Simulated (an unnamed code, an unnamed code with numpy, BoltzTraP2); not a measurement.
# NaLiCl2 (invented, alpha-NaFeO2 type): deformation potentials from strained cells, part 2 of 2

Aim: how do the band edges of NaLiCl2 (invented, alpha-NaFeO2 type) move and split under small strains? The cell was relaxed beforehand at this level; its volume lies 3.4 % under that of the starting entry.

unnamed code; DFT PBEsol, scalar-relativistic, plane waves, PAW.

So far. Step 5 (Strained cell: uniform, -0.5 %): The pressure is 0.48 GPa.

**8. Strained cell: along z, +0.5 %**

A stretch along z gives the potentials and stresses for that axis.

The cell differs from the one that the last finished run ended in (a 6.583 → 6.615 Å, b 6.583 → 6.615 Å, c 6.586 → 6.615 Å).

File input.yaml:

```yaml
crystal:
  lattice:
    - [1.8791714404, 1.0849399707, 6.2491885601]
    - [-1.8791714404, 1.0849399707, 6.2491885601]
    - [0.0, -2.1698804401, 6.2491884726]
  atoms:
    - { symbol: Li, position: [1.0, 0.0, 0.0] }
    - { symbol: Na, position: [0.5, 0.5, 0.5] }
    - { symbol: Cl, position: [0.2575930208, 0.2575930208, 0.2575930208] }
    - { symbol: Cl, position: [0.7424069792, 0.7424069792, 0.7424069792] }
kpoints:
  mp_grid: { grid: [6, 6, 6] }
hamiltonian:
  xc: pbesol
scf:
  occupations: { method: gaussian, width: 0.01 }
  n_extra_bands: 8
output:
  forces: true
  stress: true
  eigenvalues: true
  eigenstates: { kpoints: [[0.0, 0.0, 0.0], [0.0, 0.0, 0.0]] }
  write_potential: true
  volumetric_format: npy
relax:
  adjacent_minimum: "off"
  f_tol: 0.002
  max_steps: 30
```

Command:

```sh
dft run input.yaml --threads 2 --pin off --max-ram 5120MiB --backend cpu --events-out ev --progress --plain --runs-dir out
```

Numbers of over 12 decimals in the logs are rounded to 6 here.

The log of the run:

```text
[...]
Crystal: 4 atoms, lattice volume = 76.445 Å³
Basis set: ecut = 420 eV, 1497 PW (Γ), FFT grids on a1−a2, a2, −a2+a3, exchange–correlation on 54×90×54 points (8 copies of the dense FFT grid, shifted against one another)
Bands: 21, of which v1, the nominal top of the filled ones, is band 13 counted from 1 (12 counted from 0)
Symmetry: 12 space group operations
[...]
--- Relaxed structure (2 steps of the walk, 2 accepted, 0 SCFs on fresh bases) ---
  F+E_penalty+E_count = -3807.70455837 eV   max|allowed force component| = 4.270e-4 eV/Å
  atoms:
    - { symbol: Li, position: [1.0, -1.6653345369377348e-16, 0.0] }
    - { symbol: Na, position: [0.500000, 0.500000, 0.5] }
    - { symbol: Cl, position: [0.257593, 0.257593, 0.2575930208] }
    - { symbol: Cl, position: [0.742407, 0.742407, 0.742407] }
[key lines of the parts left out:]
SCF converged after 6 iterations
Free energy (F): -3807.704558 eV
Fermi energy:    4.288431 eV
P = ⅓ Tr σ = -0.1473 GPa (-1.473 kbar)
```

It took 2.7 s on 2 threads of Arm Neoverse V2, shared host; peak memory 0.36 GiB.

From the run's Fermi level; bands 1 to 13 are filled. Levels at the listed points:

| k1 | k2 | k3 | band 11 (eV) | band 12 (eV) | band 13 (eV) | band 14 (eV) | band 15 (eV) | band 16 (eV) |
| --- | --- | --- | --- | --- | --- | --- | --- | --- |
| 0 | 0 | 0 | -2.757 | -2.716 | -2.716 | 2.716 | 4.077 | 7.16 |
| 0 | 0 | 0 | -2.757 | -2.716 | -2.716 | 2.716 | 4.077 | 7.16 |

**9. Strained cell: along z, -0.5 %**

The opposite sign, so that central differences cancel the even orders.

The cell differs from the one that the last finished run ended in (a 6.615 → 6.556 Å, b 6.615 → 6.556 Å, c 6.615 → 6.556 Å, α 33.0 → 33.3°, β 33.0 → 33.3°, γ 33.0 → 33.3°).

Edit input.yaml of step 8 so:

```diff
@@ -2,5 +2,5 @@
   lattice:
-    - [1.8791714404, 1.0849399707, 6.2491885601]
-    - [-1.8791714404, 1.0849399707, 6.2491885601]
-    - [0.0, -2.1698804401, 6.2491884726]
+    - [1.8791714404, 1.0849399707, 6.1870075794]
+    - [-1.8791714404, 1.0849399707, 6.1870075794]
+    - [0.0, -2.1698804401, 6.1870074928]
   atoms:
```

The log of the run:

```text
[...]
Crystal: 4 atoms, lattice volume = 75.684 Å³
Basis set: ecut = 420 eV, 1479 PW (Γ), FFT grids on a1−a2, a2, −a2+a3, exchange–correlation on 54×90×54 points (8 copies of the dense FFT grid, shifted against one another)
Bands: 21, of which v1, the nominal top of the filled ones, is band 13 counted from 1 (12 counted from 0)
Symmetry: 12 space group operations
[...]
--- Relaxed structure (2 steps of the walk, 2 accepted, 0 SCFs on fresh bases) ---
  F+E_penalty+E_count = -3807.70451128 eV   max|allowed force component| = 1.905e-5 eV/Å
  atoms:
    - { symbol: Li, position: [1.0, -5.551115123125783e-17, -5.551115123125783e-17] }
    - { symbol: Na, position: [0.500000, 0.500000, 0.500000] }
    - { symbol: Cl, position: [0.2575930208, 0.2575930208, 0.2575930208] }
    - { symbol: Cl, position: [0.742407, 0.742407, 0.742407] }
[key lines of the parts left out:]
SCF converged after 7 iterations
Free energy (F): -3807.704511 eV
Fermi energy:    4.392848 eV
P = ⅓ Tr σ = 0.1654 GPa (1.654 kbar)
```

Elapsed: 2.7 s, on 2 threads; peak memory 0.36 GiB.

From the run's Fermi level; bands 1 to 13 are filled. Levels at the listed points:

| k1 | k2 | k3 | band 11 (eV) | band 12 (eV) | band 13 (eV) | band 14 (eV) | band 15 (eV) | band 16 (eV) |
| --- | --- | --- | --- | --- | --- | --- | --- | --- |
| 0 | 0 | 0 | -2.755 | -2.755 | -2.747 | 2.747 | 4.032 | 7.09 |
| 0 | 0 | 0 | -2.755 | -2.755 | -2.747 | 2.747 | 4.032 | 7.09 |

**10. Deformation potentials**

Levels of different cells share no zero. Differences between bands need none; single edges are taken against a deep semicore band.

This step: DFT PBEsol, scalar-relativistic, plane waves, PAW (unnamed code with numpy post-processing).

Numbers from this step:

| Quantity | Value |
| --- | --- |
| modulus for uniform scaling (Voigt) | 30.1 GPa |
| conduction volume potential | -3.289 eV, from the deepest semicore band |
| valence volume potential | 1.184 eV, from the deepest semicore band |
| longitudinal constants | 50, 50, 56.1 GPa, along x, y and z of the run's Cartesian frame, ions relaxed |
| bulk modulus | 30.1 GPa |
| volume deformation potential of the gap | -4.473 eV, dE_gap/dlnV |
| pressure coefficient of the gap | 148.9 meV/GPa |

Central differences at +-0.005; hydro per unit volume strain; mean over a degenerate set; potential at the nuclei: smooth potential under a Gaussian of 0.2 Å, mean over atoms; neither reference gives absolute potentials; axial rows are left out, since a level close to the edge can cross it under strain. Deformation, by row:

| strain | band | point | kx (Å⁻¹) | ky (Å⁻¹) | kz (Å⁻¹) | dE/d(strain), from the electrostatic potential at the nuclei (eV) | the same from the deepest semicore band (eV) | lowest branch less the mean (eV) | highest branch less the mean (eV) |
| --- | --- | --- | --- | --- | --- | --- | --- | --- | --- |
| hydro | conduction | Γ | 0 | 0 | 0 | - | -3.289 | - | - |
| hydro | valence | Γ | 0 | 0 | 0 | - | 1.184 | 0 | 0 |

One per cent more volume, by uniform scaling, moves the gap of 5.47 eV by -45 meV.

**11. Outcome**

```json
{
  "modulus for uniform scaling (Voigt)": "30.1 GPa",
  "conduction volume potential": "-3.289 eV, from the deepest semicore band",
  "valence volume potential": "1.184 eV, from the deepest semicore band",
  "longitudinal constants": "50, 50, 56.1 GPa, along x, y and z of the run's Cartesian frame, ions relaxed",
  "bulk modulus": "30.1 GPa",
  "volume deformation potential of the gap": "-4.473 eV, dE_gap/dlnV",
  "pressure coefficient of the gap": "148.9 meV/GPa"
}
```

In words: The gap changes by -4.47 eV per unit of uniform volume strain, and by 149 meV per GPa of hydrostatic pressure. Uniform shrinking of the cell opens the gap. Differences between bands need no reference. Shifts of a single edge depend on the reference, and the one used here is not absolute. The structure was built on a prototype and is not known to exist; its stability against other structures was not tested.

[Launcher and loader lines and one remark on files are left out of these logs.]

[Logs are printed without paths, hosts, clocks, repeated set-up lines and the standing remarks that a program may print on its own settings, such as how far it seeks lower states.]

[Hosts, paths, dates, database ids (printed as entryN), source tags and the programs' standing remarks are cut or masked in the printed files.]
